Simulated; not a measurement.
# B on Cu(110): change of the work function, part 2 of 4

Wanted: Δφ(θ) for B/Cu(110), starting from the hollow site.

Plane-wave DFT, PBE, built-in PAW.

So far, work function, upper face (eV): step 2 (the clean slab) 4.43.

## (3) The covered slab, k-mesh 4×4×1, coverage 0.111 ML

System of this step: Cu36B (B/Cu(110)). The cell holds 37 atoms: 36 Cu and 1 B. Cell: a = 10.830 Å, b = 7.658 Å, c = 22.395 Å, α = 90.0°, β = 90.0°, γ = 90.0°. Vacuum lies along c.

The clean slab as it ended is repeated in the plane and the adsorbate is set on one face; the cell's size fixes the coverage, and the k-mesh shrinks with it to keep the sampling density about even. Adsorbate and upper layers relax, since the dipole depends on the height.

The input, input.yaml:

```yaml
crystal:
  lattice:
    - [10.83, 0.0, 0.0]
    - [0.0, 7.6579664403, 0.0]
    - [0.0, 0.0, 22.3950408427]
  atoms:
    - { symbol: Cu, position: [0.1666666667, 0.1666666667, 0.4018746857] }
    - { symbol: Cu, position: [0.0, 0.0, 0.4588662201] }
    - { symbol: Cu, position: [0.1666666667, 0.1666666667, 0.5192531577] }
    - { symbol: Cu, position: [0.0, 0.0, 0.5713336686] }
    - { symbol: Cu, position: [0.1666666667, 0.5, 0.4018746857] }
    - { symbol: Cu, position: [0.0, 0.3333333333, 0.4588662201] }
    - { symbol: Cu, position: [0.1666666667, 0.5, 0.5192531577] }
    - { symbol: Cu, position: [0.0, 0.3333333333, 0.5713336686] }
    - { symbol: Cu, position: [0.1666666667, 0.8333333333, 0.4018746857] }
    - { symbol: Cu, position: [0.0, 0.6666666667, 0.4588662201] }
    - { symbol: Cu, position: [0.1666666667, 0.8333333333, 0.5192531577] }
    - { symbol: Cu, position: [0.0, 0.6666666667, 0.5713336686] }
    - { symbol: Cu, position: [0.5, 0.1666666667, 0.4018746857] }
    - { symbol: Cu, position: [0.3333333333, 0.0, 0.4588662201] }
    - { symbol: Cu, position: [0.5, 0.1666666667, 0.5192531577] }
    - { symbol: Cu, position: [0.3333333333, 0.0, 0.5713336686] }
    - { symbol: Cu, position: [0.5, 0.5, 0.4018746857] }
    - { symbol: Cu, position: [0.3333333333, 0.3333333333, 0.4588662201] }
    - { symbol: Cu, position: [0.5, 0.5, 0.5192531577] }
    - { symbol: Cu, position: [0.3333333333, 0.3333333333, 0.5713336686] }
    - { symbol: Cu, position: [0.5, 0.8333333333, 0.4018746857] }
    - { symbol: Cu, position: [0.3333333333, 0.6666666667, 0.4588662201] }
    - { symbol: Cu, position: [0.5, 0.8333333333, 0.5192531577] }
    - { symbol: Cu, position: [0.3333333333, 0.6666666667, 0.5713336686] }
    - { symbol: Cu, position: [0.8333333333, 0.1666666667, 0.4018746857] }
    - { symbol: Cu, position: [0.6666666667, 0.0, 0.4588662201] }
    - { symbol: Cu, position: [0.8333333333, 0.1666666667, 0.5192531577] }
    - { symbol: Cu, position: [0.6666666667, 0.0, 0.5713336686] }
    - { symbol: Cu, position: [0.8333333333, 0.5, 0.4018746857] }
    - { symbol: Cu, position: [0.6666666667, 0.3333333333, 0.4588662201] }
    - { symbol: Cu, position: [0.8333333333, 0.5, 0.5192531577] }
    - { symbol: Cu, position: [0.6666666667, 0.3333333333, 0.5713336686] }
    - { symbol: Cu, position: [0.8333333333, 0.8333333333, 0.4018746857] }
    - { symbol: Cu, position: [0.6666666667, 0.6666666667, 0.4588662201] }
    - { symbol: Cu, position: [0.8333333333, 0.8333333333, 0.5192531577] }
    - { symbol: Cu, position: [0.6666666667, 0.6666666667, 0.5713336686] }
    - { symbol: B, position: [0.1666666667, 0.1666666667, 0.5981253143] }
kpoints:
  mp_grid: { grid: [4, 4, 1] }
hamiltonian:
  xc: pbe
scf:
  occupations: { method: fermi_dirac, width: 0.1 }
  convergence: { dr2_threshold: 1.0e-08 }
efield:
  axis: 3
  dipole_correction: true
  ramp_position: 0.97
  ramp_width: 0.06
relax:
  f_tol: 0.02
  max_steps: 60
  constraints:
    - { sites: [0, 1, 4, 5, 8, 9, 12, 13, 16, 17, 20, 21, 24, 25, 28, 29, 32, 33] }
output:
  write_potential: true
  write_density: true
  volumetric_format: npy
```

The run is started by

```
$ dft run input.yaml --threads 4 --pin off --max-ram 16384MiB --backend cpu --events-out ev --progress --plain --runs-dir out
```

Numbers of over 12 decimals in the logs are rounded to 6 here.

The log of the run:

```text
[...]
Crystal: 37 atoms, lattice volume = 1857.350 Å³
Basis set: ecut = 420 eV, 36319 PW (Γ), exchange–correlation on 150×108×300 points (8 copies of the dense FFT grid, shifted against one another)
Bands: 413, of which v1, the nominal top of the filled ones, is band 344 counted from 1 (343 counted from 0)
Symmetry: 4 space group operations
[...]
k-points: 9 of 16
[...]
SCF iter   1: F=—  HF=-238644.123780 eV  |F-HF|=—  |Δ(HF+E_count)|=         —  Δρ=2.50e-3  dr2=4.75e-1  ethr=1.77e-3  p=-0.115 e·Å  D=-1.12e-2 V/Å  ΔV_dip=0.25 eV  dr2_dipole=1.48e-3  V_vac-E_F(+/−)=4.58/4.33 eV  ⟨swp⟩=11.7  Hψ=19074  notcnv=0  defer=105
[...]
SCF iter  13: F=-238644.131764 eV  HF=-238644.131764 eV  |F-HF|=5.27e-8  |Δ(HF+E_count)|=   1.23e-7  Δρ=5.87e-7  dr2=4.73e-9  ethr=1.46e-12  p=-0.114 e·Å  D=-1.11e-2 V/Å  ΔV_dip=0.25 eV  dr2_dipole=1.40e-11  V_vac-E_F(+/−)=4.62/4.37 eV  ⟨swp⟩=8.2  Hψ=22679  notcnv=0
SCF 1 converged in 13 iterations: F = -238644.131764 eV  dr2 = 4.73e-9
[...]
relax step   1: F+E_penalty+E_count = -238644.13176422 eV  Δ(F+E_penalty+E_count) = +0.000e0 eV  max|allowed force component| = 3.092e0 eV/Å  Δτ_max = 0.0000 Å  (13 SCF iters, accepted)
[...]
SCF iter  11: F=-238644.392948 eV  HF=-238644.392948 eV  |F-HF|=1.48e-7  |Δ(HF+E_count)|=   2.44e-7  Δρ=5.13e-7  dr2=4.61e-9  ethr=1.46e-12  p=-0.118 e·Å  D=-1.14e-2 V/Å  ΔV_dip=0.26 eV  dr2_dipole=6.98e-11  V_vac-E_F(+/−)=4.62/4.37 eV  ⟨swp⟩=8.6  Hψ=23342  notcnv=0
SCF 2 converged in 11 iterations: F = -238644.392948 eV  dr2 = 4.61e-9
relax step   2: F+E_penalty+E_count = -238644.39294778 eV  Δ(F+E_penalty+E_count) = -2.612e-1 eV  max|allowed force component| = 2.279e0 eV/Å  Δτ_max = 0.0724 Å  (11 SCF iters, accepted)
SCF iter   1: F=—  HF=-238645.040909 eV  |F-HF|=—  |Δ(HF+E_count)|=         —  Δρ=8.53e-3  dr2=9.21e-1  ethr=1.12e-3  p=-0.118 e·Å  D=-1.14e-2 V/Å  ΔV_dip=0.26 eV  dr2_dipole=1.96e-4  V_vac-E_F(+/−)=4.62/4.36 eV  ⟨swp⟩=6.6  Hψ=13479  notcnv=0  defer=143
[...]
SCF iter  14: F=-238644.772860 eV  HF=-238644.772860 eV  |F-HF|=2.57e-8  |Δ(HF+E_count)|=   5.62e-8  Δρ=3.47e-7  dr2=1.85e-9  ethr=1.46e-12  p=-0.124 e·Å  D=-1.21e-2 V/Å  ΔV_dip=0.27 eV  dr2_dipole=6.75e-13  V_vac-E_F(+/−)=4.63/4.36 eV  ⟨swp⟩=8.0  Hψ=22726  notcnv=0
SCF 3 converged in 14 iterations: F = -238644.772860 eV  dr2 = 1.85e-9
relax step   3: F+E_penalty+E_count = -238644.77285978 eV  Δ(F+E_penalty+E_count) = -3.799e-1 eV  max|allowed force component| = 6.010e-1 eV/Å  Δτ_max = 0.1972 Å  (14 SCF iters, accepted)
[...]
relax step   4: F+E_penalty+E_count = -238644.63195303 eV  Δ(F+E_penalty+E_count) = +1.409e-1 eV  max|allowed force component| = 4.764e-1 eV/Å  Δτ_max = 0.2000 Å  (14 SCF iters, rejected (line search))
[...]
relax step   5: F+E_penalty+E_count = -238644.80696842 eV  Δ(F+E_penalty+E_count) = -3.411e-2 eV  max|allowed force component| = 7.299e-2 eV/Å  Δτ_max = 0.0972 Å  (14 SCF iters, accepted)
SCF iter   1: F=—  HF=-238644.809178 eV  |F-HF|=—  |Δ(HF+E_count)|=         —  Δρ=3.97e-4  dr2=1.65e-3  ethr=3.06e-6  p=-0.130 e·Å  D=-1.27e-2 V/Å  ΔV_dip=0.28 eV  dr2_dipole=2.11e-6  V_vac-E_F(+/−)=4.64/4.36 eV  ⟨swp⟩=5.3  Hψ=8418  notcnv=0  defer=278
[...]
SCF iter  10: F=-238644.808233 eV  HF=-238644.808233 eV  |F-HF|=2.74e-8  |Δ(HF+E_count)|=   1.82e-8  Δρ=3.44e-7  dr2=2.53e-9  ethr=1.46e-12  p=-0.130 e·Å  D=-1.27e-2 V/Å  ΔV_dip=0.28 eV  dr2_dipole=3.83e-11  V_vac-E_F(+/−)=4.64/4.36 eV  ⟨swp⟩=8.1  Hψ=21351  notcnv=0
SCF 6 converged in 10 iterations: F = -238644.808233 eV  dr2 = 2.53e-9
relax step   6: F+E_penalty+E_count = -238644.80823339 eV  Δ(F+E_penalty+E_count) = -1.265e-3 eV  max|allowed force component| = 7.909e-3 eV/Å  Δτ_max = 0.0102 Å  (10 SCF iters, accepted)
NSCF: frozen V_eff on 9 k-points
the search or the solves at the SCF's close may have found levels that the self-consistency loop had missed (the run counts none). By its estimate they hold under 1e-12 electrons; where the run keeps them, the occupations were computed again with them
the band table was solved once a step of the walk had ended and its energy, with any forces and stress, was formed, with the checks that follow a solve (15512 applications of the Hamiltonian). They found nothing against the state; the energy, forces and stress were not computed again (output.eigenvalues in the input reference)
WARN: The output density's exchange-correlation potential varies sharply where the density is thin. Do not read a vacuum level from v_tot or v_xc, or from such a field of the output density. On a cell that repeats whose density bears no net charge and no dipole along the vacuum's axis use v_es (v_loc + v_h of the components); under efield.dipole_correction with no amplitude use v_es + v_field, which holds any externa [...]
SCF converged after 10 iterations
Free energy (F): -238644.808233 eV
[...]
Internal energy: -238644.347058 eV  (E = F + TS)
E sigma→0 (E₀):  -238644.577646 eV
Entropy (-TS):   -0.461175 eV (-12.464 meV/atom)
Fermi energy:    0.469092 eV
Dipole field:    D = -0.012657 V/Å  (p = -0.129913 e·Å, saw-weighted, corrected)
Work function:   Φ+ = 4.6432 eV   Φ− = 4.3598 eV
[...]
--- Forces (eV/Å), atoms counted from 1 ---
  atom   1  Cu     0.00000000     0.00000000    -0.22028268
  atom   2  Cu    -0.22935230    -0.11179577    -0.40776197
  atom   3  Cu     0.00000000     0.00000000    -0.00374440
  atom   4  Cu    -0.00056599    -0.00790924    -0.00153739
  atom   5  Cu     0.00000000    -0.03104022     0.37634498
  atom   6  Cu    -0.22935230     0.11179577    -0.40776197
  atom   7  Cu     0.00000000    -0.00027194     0.00269979
  atom   8  Cu    -0.00056599     0.00790924    -0.00153739
  atom   9  Cu     0.00000000     0.03104022     0.37634498
  atom  10  Cu    -0.14206850     0.00000000    -0.41259024
  atom  11  Cu     0.00000000     0.00027194     0.00269979
  atom  12  Cu     0.00158834     0.00000000     0.00057581
  atom  13  Cu     0.03950654     0.00000000     0.48271277
  atom  14  Cu     0.22935230    -0.11179577    -0.40776197
  atom  15  Cu    -0.00080572     0.00000000     0.00027866
  atom  16  Cu     0.00056599    -0.00790924    -0.00153739
  atom  17  Cu     0.02391687     0.01955709     0.46376338
  atom  18  Cu     0.22935230     0.11179577    -0.40776197
  atom  19  Cu    -0.00003774     0.00009809     0.00001849
  atom  20  Cu     0.00056599     0.00790924    -0.00153739
  atom  21  Cu     0.02391687    -0.01955709     0.46376338
  atom  22  Cu     0.14206850     0.00000000    -0.41259024
  atom  23  Cu    -0.00003774    -0.00009809     0.00001849
  atom  24  Cu    -0.00158834     0.00000000     0.00057581
  atom  25  Cu    -0.03950654     0.00000000     0.48271277
  atom  26  Cu     0.00000000     0.01964668    -0.29157109
  atom  27  Cu     0.00080572     0.00000000     0.00027866
  atom  28  Cu     0.00000000    -0.00010873     0.00095850
  atom  29  Cu    -0.02391687     0.01955709     0.46376338
  atom  30  Cu     0.00000000    -0.01964668    -0.29157109
  atom  31  Cu     0.00003774     0.00009809     0.00001849
  atom  32  Cu     0.00000000     0.00010873     0.00095850
  atom  33  Cu    -0.02391687    -0.01955709     0.46376338
  atom  34  Cu     0.00000000     0.00000000    -0.31926221
  atom  35  Cu     0.00003774    -0.00009809     0.00001849
  atom  36  Cu     0.00000000     0.00000000     0.00021121
  atom  37  B      0.00000000     0.00000000     0.00630024
  max |Σ_I F_I| component: 2.95e-5 eV/Å
--- Band table (eV; the first three rows and the last of 9) ---
  k-point 0: bands = [... 340 lower, -0.3006, 0.1331, 0.1969, 0.3269, 0.5285, 0.6059, 0.6945, 1.2001, ... 65 higher]
  k-point 1: bands = [... 340 lower, -0.0902, -0.0893, 0.0977, 0.4611, 0.6474, 0.7909, 1.0451, 1.1124, ... 65 higher]
  k-point 2: bands = [... 340 lower, 0.4436, 0.4934, 0.5452, 0.5518, 0.7028, 0.7805, 0.8574, 0.9532, ... 65 higher]
  k-point 8: bands = [... 340 lower, 0.5446, 0.5586, 0.5889, 0.6716, 0.6785, 0.7218, 0.7462, 0.7845, ... 65 higher]
--- Relaxed structure (6 steps of the walk, 5 accepted, 0 SCFs on fresh bases) ---
  F+E_penalty+E_count = -238644.80823339 eV   max|allowed force component| = 7.909e-3 eV/Å
  atoms:
    - { symbol: Cu, position: [0.166667, 0.166667, 0.4018746857] }
    - { symbol: Cu, position: [1.6666659794015235e-11, 1.6666659794015235e-11, 0.458866] }
    - { symbol: Cu, position: [0.166667, 0.166667, 0.508311] }
    - { symbol: Cu, position: [0.018604, 0.00405682, 0.576148] }
    - { symbol: Cu, position: [0.166667, 0.500000, 0.4018746857] }
    - { symbol: Cu, position: [1.6666659794015235e-11, 0.333333, 0.458866] }
    - { symbol: Cu, position: [0.166667, 0.504062, 0.516232] }
    - { symbol: Cu, position: [0.018604, 0.329277, 0.576148] }
    - { symbol: Cu, position: [0.166667, 0.833333, 0.4018746857] }
    - { symbol: Cu, position: [1.6666659794015235e-11, 0.666667, 0.458866] }
    - { symbol: Cu, position: [0.166667, 0.829272, 0.516232] }
    - { symbol: Cu, position: [0.0033443, 0.666667, 0.571588] }
    - { symbol: Cu, position: [0.500000, 0.166667, 0.4018746857] }
    - { symbol: Cu, position: [0.333333, 1.6666659794015235e-11, 0.458866] }
    - { symbol: Cu, position: [0.493680, 0.166667, 0.521858] }
    - { symbol: Cu, position: [0.314729, 0.00405682, 0.576148] }
    - { symbol: Cu, position: [0.500000, 0.500000, 0.4018746857] }
    - { symbol: Cu, position: [0.333333, 0.333333, 0.458866] }
    - { symbol: Cu, position: [0.495044, 0.497068, 0.521029] }
    - { symbol: Cu, position: [0.314729, 0.329277, 0.576148] }
    - { symbol: Cu, position: [0.500000, 0.833333, 0.4018746857] }
    - { symbol: Cu, position: [0.333333, 0.666667, 0.458866] }
    - { symbol: Cu, position: [0.495044, 0.836265, 0.521029] }
    - { symbol: Cu, position: [0.329989, 0.666667, 0.571588] }
    - { symbol: Cu, position: [0.833333, 0.166667, 0.4018746857] }
    - { symbol: Cu, position: [0.666667, 1.6666659794015235e-11, 0.458866] }
    - { symbol: Cu, position: [0.839653, 0.166667, 0.521858] }
    - { symbol: Cu, position: [0.666667, 0.000447129, 0.569870] }
    - { symbol: Cu, position: [0.833333, 0.500000, 0.4018746857] }
    - { symbol: Cu, position: [0.666667, 0.333333, 0.458866] }
    - { symbol: Cu, position: [0.838290, 0.497068, 0.521029] }
    - { symbol: Cu, position: [0.666667, 0.332886, 0.569870] }
    - { symbol: Cu, position: [0.833333, 0.833333, 0.4018746857] }
    - { symbol: Cu, position: [0.666667, 0.666667, 0.458866] }
    - { symbol: Cu, position: [0.838290, 0.836265, 0.521029] }
    - { symbol: Cu, position: [0.666667, 0.666667, 0.569596] }
    - { symbol: B, position: [0.166667, 0.166667, 0.597308] }
```

It took 50 min on 4 threads of Arm Neoverse V1, shared host; peak memory 14 GiB; 3 h of CPU time.

Step by step:

```tsv
step	energy less that of the first step (eV)	largest force component (eV/Å)
1	0.0000	3.0922
2	-0.2612	2.2789
3	-0.6411	0.6010
4	-0.5002	0.4764
5	-0.6752	0.0730
6	-0.6765	0.0079
```

Relaxation step 4 was tried and not accepted.

The run keeps the 4 symmetry operations that it works with, so distortions that break them were not tested.

The atoms that moved most (Å):

```tsv
atom	dx	dy	dz	length
Cu3	0.000	0.000	-0.245	0.245
Cu16	-0.201	0.031	0.108	0.231
Cu20	-0.201	-0.031	0.108	0.231
Cu8	0.201	-0.031	0.108	0.231
Cu4	0.201	0.031	0.108	0.231
Cu27	0.068	0.000	0.058	0.090
Cu15	-0.068	0.000	0.058	0.090
Cu11	0.000	-0.031	-0.068	0.074
```

Final coordinates:

```xyz
37
Lattice="10.8300 0.0000 0.0000 0.0000 7.6580 0.0000 0.0000 0.0000 22.3950" Properties=species:S:1:pos:R:3
Cu    1.8050    1.2763    9.0000
Cu    0.0000    0.0000   10.2763
Cu    1.8050    1.2763   11.3836
Cu    0.2015    0.0311   12.9028
Cu    1.8050    3.8290    9.0000
Cu    0.0000    2.5527   10.2763
Cu    1.8050    3.8601   11.5610
Cu    0.2015    2.5216   12.9028
Cu    1.8050    6.3816    9.0000
Cu    0.0000    5.1053   10.2763
Cu    1.8050    6.3505   11.5610
Cu    0.0362    5.1053   12.8007
Cu    5.4150    1.2763    9.0000
Cu    3.6100    0.0000   10.2763
Cu    5.3466    1.2763   11.6870
Cu    3.4085    0.0311   12.9028
Cu    5.4150    3.8290    9.0000
Cu    3.6100    2.5527   10.2763
Cu    5.3613    3.8065   11.6685
Cu    3.4085    2.5216   12.9028
Cu    5.4150    6.3816    9.0000
Cu    3.6100    5.1053   10.2763
Cu    5.3613    6.4041   11.6685
Cu    3.5738    5.1053   12.8007
Cu    9.0250    1.2763    9.0000
Cu    7.2200    0.0000   10.2763
Cu    9.0934    1.2763   11.6870
Cu    7.2200    0.0034   12.7623
Cu    9.0250    3.8290    9.0000
Cu    7.2200    2.5527   10.2763
Cu    9.0787    3.8065   11.6685
Cu    7.2200    2.5492   12.7623
Cu    9.0250    6.3816    9.0000
Cu    7.2200    5.1053   10.2763
Cu    9.0787    6.4041   11.6685
Cu    7.2200    5.1053   12.7561
B     1.8050    1.2763   13.3767
```

This step gave:

```
energy at zero smearing        : -238644.5776 eV
work function, upper face      : 4.643 eV
work function, lower face      : 4.360 eV
dipole along the normal        : -0.1299 e·Å
step between the vacuum levels : 0.2835 eV
```

Running mean over 1.276 Å of the planar mean; the ramp of the sawtooth is left out. Electron's electrostatic potential energy less the Fermi level against z:

```tsv
z (Å)	electron's electrostatic potential energy less the Fermi level (eV)
2.99	4.36
3.43	4.36
3.88	4.36
4.33	4.36
4.78	4.36
5.23	4.36
5.67	4.35
6.12	4.33
6.57	4.28
7.02	4.11
7.47	3.58
7.91	1.63
8.36	-2.46
8.81	-6.46
9.26	-8.22
9.70	-8.59
10.15	-8.65
10.60	-8.38
11.05	-8.26
11.35	-8.41
11.79	-9.04
12.24	-9.31
12.69	-8.86
13.14	-6.38
13.59	-1.96
14.03	2.09
14.48	3.87
14.93	4.40
15.38	4.57
15.83	4.62
16.27	4.64
16.72	4.64
17.17	4.64
17.62	4.64
18.07	4.64
18.51	4.64
18.96	4.64
19.41	4.64
```

The relaxation took 6 steps and lowered the energy by 0.68 eV; the largest force on the free atoms ends at 0.0079 eV/Å.

The covered face has 4.64 eV, +0.21 eV against the clean one; the bare back face has moved by -0.07 eV, a measure of how thin the slab is.

[end of part 2 of 4]

[Logs are printed without paths, hosts, clocks, repeated set-up lines and the standing remarks that a program may print on its own settings, such as how far it seeks lower states.]

[Hosts, paths, dates, database ids (printed as entryN), source tags and the programs' standing remarks are cut or masked in the printed files.]

[Maps of the electrostatic potential energy from the program leave out the sawtooth potential of an applied field or a dipole correction, so their vacuum need not be flat; planar profiles and work functions include it.]
